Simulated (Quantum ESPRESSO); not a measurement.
# KCuCl2 (invented, CuAu-ordered zincblende type): band edges, effective masses and transport, part 2 of 8

Aim: where do the bands of KCuCl2 (invented, CuAu-ordered zincblende type) have their extrema, how heavy are electrons and holes, and what Seebeck coefficient follows?

Quantum ESPRESSO 7.5; DFT PBEsol, scalar-relativistic, plane waves, GBRV ultrasoft pseudopotentials.

So far, gap on the ground-state mesh (eV): step 2 (a first look on a coarse mesh) 1.15.

## (3) Relaxing the structure

Band edges move by tens of meV for each per cent of volume, so cell and ions are relaxed before anything is read from the bands.

relax.in

```
&control
   calculation = 'vc-relax'
   prefix = 'x'
   outdir = './tmp'
   pseudo_dir = './pseudo'
   tprnfor = .true.
   tstress = .true.
   forc_conv_thr = 2.0d-05
   etot_conv_thr = 1.0d-07
   nstep = 40
/
&system
   ibrav = 0
   nat = 4
   ntyp = 3
   ecutwfc = 45.0
   ecutrho = 270.0
   occupations = 'fixed'
   nbnd = 23
/
&electrons
   conv_thr = 1.0d-11
   mixing_beta = 0.7
   electron_maxstep = 100
/
&ions
/
&cell
   press_conv_thr = 0.1
/
ATOMIC_SPECIES
 K      39.0983  K.upf
 Cu     63.5460  Cu.upf
 Cl     35.4500  Cl.upf
CELL_PARAMETERS angstrom
     4.429660000    0.000000000    0.000000000
     0.000000000    4.429660000    0.000000000
     0.000000000    0.000000000    6.264480000
ATOMIC_POSITIONS crystal
 K      0.000000000   0.000000000   0.000000000
 Cu     0.500000000   0.500000000   0.500000000
 Cl     0.000000000   0.500000000   0.250000000
 Cl     0.500000000   0.000000000   0.750000000
K_POINTS automatic
 6 6 4 0 0 0
```

The run is started by

```console
OMP_NUM_THREADS=1 mpirun -n 4 pw.x -nk 4 -in relax.in > relax.out
```

What it wrote:

```text
[banner, memory and clock lines left out]
Program PWSCF v.7.5

     Message from routine setup:
     using ibrav=0 with symmetry is DISCOURAGED, use correct ibrav instead

     G-vector sticks info

     bravais-lattice index     =            0
     lattice parameter (alat)  =       8.3708  a.u.
     unit-cell volume          =     829.5115 (a.u.)^3
     number of atoms/cell      =            4
     number of atomic types    =            3
     number of electrons       =        42.00
     number of Kohn-Sham states=           23
     kinetic-energy cutoff     =      45.0000  Ry
     charge density cutoff     =     270.0000  Ry
     scf convergence threshold =      1.0E-11
     mixing beta               =       0.7000
     number of iterations used =            8  plain     mixing
     energy convergence thresh.=      1.0E-07
     force convergence thresh. =      2.0E-05
     press convergence thresh. =      1.0E-01
     Exchange-correlation= SLA  PW   PSX  PSC
                           (   1   4  10   8   0   0   0)
     nstep                     =           40

     celldm(1)=   8.370844  celldm(2)=   0.000000  celldm(3)=   0.000000
     celldm(4)=   0.000000  celldm(5)=   0.000000  celldm(6)=   0.000000

     crystal axes: (cart. coord. in units of alat)
               a(1) = (   1.000000   0.000000   0.000000 )
               a(2) = (   0.000000   1.000000   0.000000 )
               a(3) = (   0.000000   0.000000   1.414212 )

     reciprocal axes: (cart. coord. in units 2 pi/alat)
               b(1) = (  1.000000  0.000000  0.000000 )
               b(2) = (  0.000000  1.000000  0.000000 )
               b(3) = (  0.000000  0.000000  0.707107 )

     PseudoPot. # 1 for K  read from file:
     ./pseudo/K.upf
     Pseudo is Ultrasoft + core correction, Zval =  9.0
     Using radial grid of  841 points,  6 beta functions with:
                l(1) =   0
                l(2) =   0
                l(3) =   1
                l(4) =   1
                l(5) =   2
                l(6) =   2
     Q(r) pseudized with  6 coefficients,  rinner =    1.500   1.500   1.500
                                                       1.500   1.500

     PseudoPot. # 2 for Cu read from file:
     ./pseudo/Cu.upf
     Pseudo is Ultrasoft + core correction, Zval = 19.0
     Using radial grid of  867 points,  6 beta functions with:
                l(1) =   0
                l(2) =   0
                l(3) =   1
                l(4) =   1
                l(5) =   2
                l(6) =   2
     Q(r) pseudized with  8 coefficients,  rinner =    1.150   1.150   1.150
                                                       1.150   1.150

     PseudoPot. # 3 for Cl read from file:
     ./pseudo/Cl.upf
     Pseudo is Ultrasoft + core correction, Zval =  7.0
     Using radial grid of  909 points,  6 beta functions with:
                l(1) =   0
                l(2) =   0
                l(3) =   1
                l(4) =   1
[...]
Q(r) pseudized with  8 coefficients,  rinner =    1.300   1.300   1.300
                                                       1.300   1.300

     atomic species   valence    mass     pseudopotential
     K                 9.00    39.09830     K ( 1.00)
     Cu               19.00    63.54600     Cu( 1.00)
     Cl                7.00    35.45000     Cl( 1.00)

      8 Sym. Ops. (no inversion) found

   Cartesian axes

     site n.     atom                  positions (alat units)
         1        K      tau(   1) = (   0.0000000   0.0000000   0.0000000  )
         2        Cu     tau(   2) = (   0.5000000   0.5000000   0.7071062  )
         3        Cl     tau(   3) = (   0.0000000   0.5000000   0.3535531  )
         4        Cl     tau(   4) = (   0.5000000   0.0000000   1.0606593  )

     number of k points=    30
                       cart. coord. in units 2pi/alat
        k(    1) = (   0.0000000   0.0000000   0.0000000), wk =   0.0138889
        k(    2) = (   0.0000000   0.0000000   0.1767768), wk =   0.0277778
        k(    3) = (   0.0000000   0.0000000  -0.3535537), wk =   0.0138889
        k(    4) = (   0.0000000   0.1666667   0.0000000), wk =   0.0555556
        k(    5) = (   0.0000000   0.1666667   0.1767768), wk =   0.1111111
        k(    6) = (   0.0000000   0.1666667  -0.3535537), wk =   0.0555556
        k(    7) = (   0.0000000   0.3333333   0.0000000), wk =   0.0555556
        k(    8) = (   0.0000000   0.3333333   0.1767768), wk =   0.1111111
        k(    9) = (   0.0000000   0.3333333  -0.3535537), wk =   0.0555556
        k(   10) = (   0.0000000  -0.5000000   0.0000000), wk =   0.0277778
        k(   11) = (   0.0000000  -0.5000000   0.1767768), wk =   0.0555556
        k(   12) = (   0.0000000  -0.5000000  -0.3535537), wk =   0.0277778
        k(   13) = (   0.1666667   0.1666667   0.0000000), wk =   0.0555556
        k(   14) = (   0.1666667   0.1666667   0.1767768), wk =   0.1111111
        k(   15) = (   0.1666667   0.1666667  -0.3535537), wk =   0.0555556
        k(   16) = (   0.1666667   0.3333333   0.0000000), wk =   0.1111111
[...]
Dense  grid:    62045 G-vectors     FFT dimensions: (  45,  45,  64)

     Smooth grid:    33807 G-vectors     FFT dimensions: (  36,  36,  54)

     Initial potential from superposition of free atoms

     starting charge      40.4963, renormalised to      42.0000

     negative rho (up, down):  3.096E-02 0.000E+00
     Starting wfcs are   29 randomized atomic wfcs

     per-process dynamical memory:    62.5 Mb

     Self-consistent Calculation

     iteration #  1     ecut=    45.00 Ry     beta= 0.70
     Davidson diagonalization with overlap
     ethr =  1.00E-02,  avg # of iterations =  3.0

     Threshold (ethr) on eigenvalues was too large:
     Diagonalizing with lowered threshold

     Davidson diagonalization with overlap
     ethr =  5.57E-04,  avg # of iterations =  4.1

     negative rho (up, down):  2.958E-02 0.000E+00

     total energy              =    -526.80947405 Ry
     estimated scf accuracy    <       0.47205676 Ry

     iteration #  2     ecut=    45.00 Ry     beta= 0.70
     Davidson diagonalization with overlap
     ethr =  1.12E-03,  avg # of iterations =  4.0

     negative rho (up, down):  2.935E-02 0.000E+00

     total energy              =    -526.85386699 Ry
     estimated scf accuracy    <       1.14346783 Ry

     iteration #  3     ecut=    45.00 Ry     beta= 0.70
     Davidson diagonalization with overlap
     ethr =  1.12E-03,  avg # of iterations =  4.0

     negative rho (up, down):  2.913E-02 0.000E+00

     total energy              =    -527.05135102 Ry
[...]
Initial potential from superposition of free atoms

     starting charge      40.4963, renormalised to      42.0000

[...]
Starting wfcs are   29 randomized atomic wfcs

     per-process dynamical memory:    58.5 Mb

     Self-consistent Calculation

[...]
c_bands:  1 eigenvalues not converged
     c_bands:  1 eigenvalues not converged
     c_bands:  1 eigenvalues not converged
[...]
total energy              =    -527.14892039 Ry
[...]
iteration # 19     ecut=    45.00 Ry     beta= 0.70
     Davidson diagonalization with overlap
     ethr =  1.00E-13,  avg # of iterations =  1.0

[...]
total energy              =    -527.14892039 Ry
     estimated scf accuracy    <          3.1E-13 Ry

     iteration # 20     ecut=    45.00 Ry     beta= 0.70
     Davidson diagonalization with overlap
     ethr =  1.00E-13,  avg # of iterations =  1.1

[...]
total energy              =    -527.14892039 Ry
     estimated scf accuracy    <          4.2E-13 Ry

     iteration # 21     ecut=    45.00 Ry     beta= 0.70
     Davidson diagonalization with overlap
     ethr =  1.00E-13,  avg # of iterations =  1.0

     negative rho (up, down):  2.892E-02 0.000E+00

     total energy              =    -527.14892039 Ry
     estimated scf accuracy    <          2.0E-13 Ry

     iteration # 22     ecut=    45.00 Ry     beta= 0.70
     Davidson diagonalization with overlap
     ethr =  1.00E-13,  avg # of iterations =  1.0

     negative rho (up, down):  2.892E-02 0.000E+00

     total energy              =    -527.14892039 Ry
     estimated scf accuracy    <          1.2E-12 Ry

     iteration # 23     ecut=    45.00 Ry     beta= 0.70
     Davidson diagonalization with overlap
     ethr =  1.00E-13,  avg # of iterations =  1.0

     negative rho (up, down):  2.892E-02 0.000E+00

     total energy              =    -527.14892039 Ry
     estimated scf accuracy    <          2.0E-12 Ry

     iteration # 24     ecut=    45.00 Ry     beta= 0.70
     Davidson diagonalization with overlap
     ethr =  1.00E-13,  avg # of iterations =  1.0

     negative rho (up, down):  2.892E-02 0.000E+00

     total energy              =    -527.14892039 Ry
     estimated scf accuracy    <          7.9E-13 Ry

     iteration # 25     ecut=    45.00 Ry     beta= 0.70
     Davidson diagonalization with overlap
     ethr =  1.00E-13,  avg # of iterations =  1.0

     negative rho (up, down):  2.892E-02 0.000E+00

     total energy              =    -527.14892039 Ry
     estimated scf accuracy    <          5.1E-13 Ry

     iteration # 26     ecut=    45.00 Ry     beta= 0.70
     Davidson diagonalization with overlap
     ethr =  1.00E-13,  avg # of iterations =  1.0

     negative rho (up, down):  2.892E-02 0.000E+00

     End of self-consistent calculation

          k = 0.0000 0.0000 0.0000 (  3725 PWs)   bands (ev):

[...]
k = 0.0000 0.0000 0.1783 (  3729 PWs)   bands (ev):

[...]
k = 0.0000 0.0000-0.3567 (  3754 PWs)   bands (ev):

[...]
k =-0.0000 0.1768 0.0000 (  3731 PWs)   bands (ev):

[...]
k =-0.0000 0.1768 0.1783 (  3727 PWs)   bands (ev):

[...]
k =-0.0000 0.1768-0.3567 (  3734 PWs)   bands (ev):

[...]
k =-0.0000 0.3537 0.0000 (  3723 PWs)   bands (ev):

[...]
k =-0.0000 0.3537 0.1783 (  3738 PWs)   bands (ev):

[...]
k =-0.0000 0.3537-0.3567 (  3746 PWs)   bands (ev):

[...]
k = 0.0000-0.5305 0.0000 (  3716 PWs)   bands (ev):

[...]
k = 0.0000-0.5305 0.1783 (  3732 PWs)   bands (ev):

[...]
k = 0.0000-0.5305-0.3567 (  3736 PWs)   bands (ev):

[...]
k = 0.1768 0.1768 0.0000 (  3730 PWs)   bands (ev):

[...]
k = 0.1768 0.1768 0.1783 (  3730 PWs)   bands (ev):

[...]
k = 0.1768 0.1768-0.3567 (  3732 PWs)   bands (ev):

[...]
k = 0.1768 0.3537 0.0000 (  3736 PWs)   bands (ev):

[...]
k = 0.1768 0.3537 0.1783 (  3730 PWs)   bands (ev):

[...]
k = 0.1768 0.3537-0.3567 (  3716 PWs)   bands (ev):

[...]
k = 0.1768-0.5305 0.0000 (  3730 PWs)   bands (ev):

[...]
k = 0.1768-0.5305 0.1783 (  3720 PWs)   bands (ev):

[...]
k = 0.1768-0.5305-0.3567 (  3720 PWs)   bands (ev):

[...]
k = 0.3537 0.3537 0.0000 (  3728 PWs)   bands (ev):

[...]
k = 0.3537 0.3537 0.1783 (  3708 PWs)   bands (ev):

[...]
3.2541   3.3696   3.3779   3.7766   3.9996   8.1878   9.1330

          k = 0.3537 0.3537-0.3567 (  3706 PWs)   bands (ev):

[...]
3.2624   3.3714   3.3768   3.7982   3.9729   8.5021   8.9481

          k = 0.3537-0.5305 0.0000 (  3712 PWs)   bands (ev):

[...]
3.2091   3.2490   3.3416   3.7677   3.9437   8.3247   8.6816

          k = 0.3537-0.5305 0.1783 (  3708 PWs)   bands (ev):

[...]
3.2179   3.2492   3.3404   3.7927   3.9041   8.4379   8.8884

          k = 0.3537-0.5305-0.3567 (  3696 PWs)   bands (ev):

  -106.0166 -63.6668 -63.5843 -63.5843 -25.6396 -11.0763 -11.0572  -9.2560
    -9.2215  -9.1311  -1.3581  -0.1901   0.0493   0.6144   0.6730   1.3158
     3.2276   3.2493   3.3390   3.8164   3.8647   8.6325   9.0599

          k =-0.5305-0.5305 0.0000 (  3712 PWs)   bands (ev):

  -106.0166 -63.6669 -63.5843 -63.5843 -25.6377 -11.0545 -11.0545  -9.2050
    -9.2050  -9.1970  -1.5255  -0.1831  -0.1117   0.6732   0.6732   1.5466
     3.1808   3.2086   3.2086   3.8018   3.8334   8.3216   8.6949

          k =-0.5305-0.5305 0.1783 (  3704 PWs)   bands (ev):

  -106.0166 -63.6669 -63.5843 -63.5843 -25.6376 -11.0519 -11.0519  -9.2099
    -9.2099  -9.1994  -1.4974  -0.1520  -0.0793   0.6832   0.6832   1.4017
     3.1929   3.2070   3.2070   3.7779   3.8298   8.5463   8.7843

          k =-0.5305-0.5305-0.3567 (  3680 PWs)   bands (ev):

  -106.0166 -63.6668 -63.5843 -63.5843 -25.6376 -11.0492 -11.0492  -9.2148
    -9.2148  -9.2016  -1.4677  -0.1940   0.0467   0.6932   0.6932   1.2365
     3.2054   3.2054   3.2069   3.7232   3.8559   8.8007   8.8837

     highest occupied, lowest unoccupied level (ev):     4.3209    5.6541

!    total energy              =    -527.14892039 Ry
     estimated scf accuracy    <          6.3E-14 Ry

     The total energy is the sum of the following terms:
     one-electron contribution =    -505.71914778 Ry
     hartree contribution      =     265.53670359 Ry
     xc contribution           =     -66.22080068 Ry
     ewald contribution        =    -220.74567552 Ry

     convergence has been achieved in  26 iterations

     negative rho (up, down):  2.892E-02 0.000E+00

     Forces acting on atoms (cartesian axes, Ry/au):

     atom    1 type  1   force =     0.00000000    0.00000000    0.00000000
     atom    2 type  2   force =     0.00000000    0.00000000    0.00000000
     atom    3 type  3   force =     0.00000000    0.00000000   -0.00000760
     atom    4 type  3   force =     0.00000000    0.00000000    0.00000760

     Total force =     0.000011     Total SCF correction =     0.000000

     Computing stress (Cartesian axis) and pressure

     negative rho (up, down):  2.892E-02 0.000E+00
          total   stress  (Ry/bohr**3)                   (kbar)     P=       -0.32
  -0.00000292   0.00000000   0.00000000           -0.43        0.00        0.00
   0.00000000  -0.00000292   0.00000000            0.00       -0.43        0.00
   0.00000000   0.00000000  -0.00000059            0.00        0.00       -0.09

     XML data file, charge density, pseudopotentials, collected wavefunctions
```

It took 8.8 min on 4 MPI ranks of Arm Neoverse V2, shared host; peak memory 0.15 GiB; 35 min of CPU time.

The steps of the relaxation (22 of 23):

| step | energy less that of the first step (eV) | largest force (eV/Å) | volume (Å³) |
| --- | --- | --- | --- |
| 1 | 0.0000 | 1.9671 | 122.92 |
| 2 | -0.1568 | 1.8451 | 122.47 |
| 3 | -0.3761 | 1.6632 | 121.57 |
| 4 | -0.6703 | 1.3832 | 119.80 |
| 5 | -1.0209 | 0.9119 | 116.61 |
| 6 | -1.2705 | 0.0347 | 111.18 |
| 7 | -1.2732 | 0.0616 | 110.36 |
| 8 | -1.2741 | 0.0564 | 110.08 |
| 9 | -1.2754 | 0.0444 | 109.68 |
| 10 | -1.2767 | 0.0259 | 109.11 |
| 11 | -1.2774 | 0.0004 | 108.31 |
| 13 | -1.2775 | 0.0001 | 108.33 |
| 14 | -1.2775 | 0.0000 | 108.34 |
| 15 | -1.2777 | 0.0001 | 108.34 |
| 16 | -1.2779 | 0.0000 | 108.34 |
| 17 | -1.2782 | 0.0001 | 108.34 |
| 18 | -1.2785 | 0.0002 | 108.33 |
| 19 | -1.2790 | 0.0006 | 108.31 |
| 20 | -1.2794 | 0.0011 | 108.27 |
| 21 | -1.2795 | 0.0005 | 108.24 |
| 22 | -1.2795 | 0.0001 | 108.24 |
| 23 | -1.2612 | 0.0002 | 108.24 |

| conventional cell, symmetrised | before | after | change |
| --- | --- | --- | --- |
| a (Å) | 4.430 | 4.175 | -5.7 % |
| b (Å) | 4.430 | 4.175 | -5.7 % |
| c (Å) | 6.264 | 6.209 | -0.9 % |
| volume (Å³/atom) | 30.73 | 27.06 | -11.9 % |

The atoms that moved most (Å, as changes of fractional coordinates times the final cell):

| atom | dx | dy | dz | length |
| --- | --- | --- | --- | --- |
| Cl3 | 0.000 | 0.000 | 0.507 | 0.507 |
| Cl4 | 0.000 | 0.000 | -0.507 | 0.507 |

This step gave:

```
free energy                  : -7172.2264 eV
energy per atom              : -1793.0566 eV
volume per atom              : 27.06 Å³
pressure                     : -0.03167 GPa
gap on the ground-state mesh : 1.333 eV
```

The relaxation ends with a largest force of 2.0e-4 eV/Å.

[end of part 2 of 8]

[Launcher and loader lines and one remark on files are left out of these logs.]

[Logs are printed without paths, hosts, clocks, repeated set-up lines and the standing remarks that a program may print on its own settings, such as how far it seeks lower states.]

[Hosts, paths, dates, database ids (printed as entryN), source tags and the programs' standing remarks are cut or masked in the printed files.]
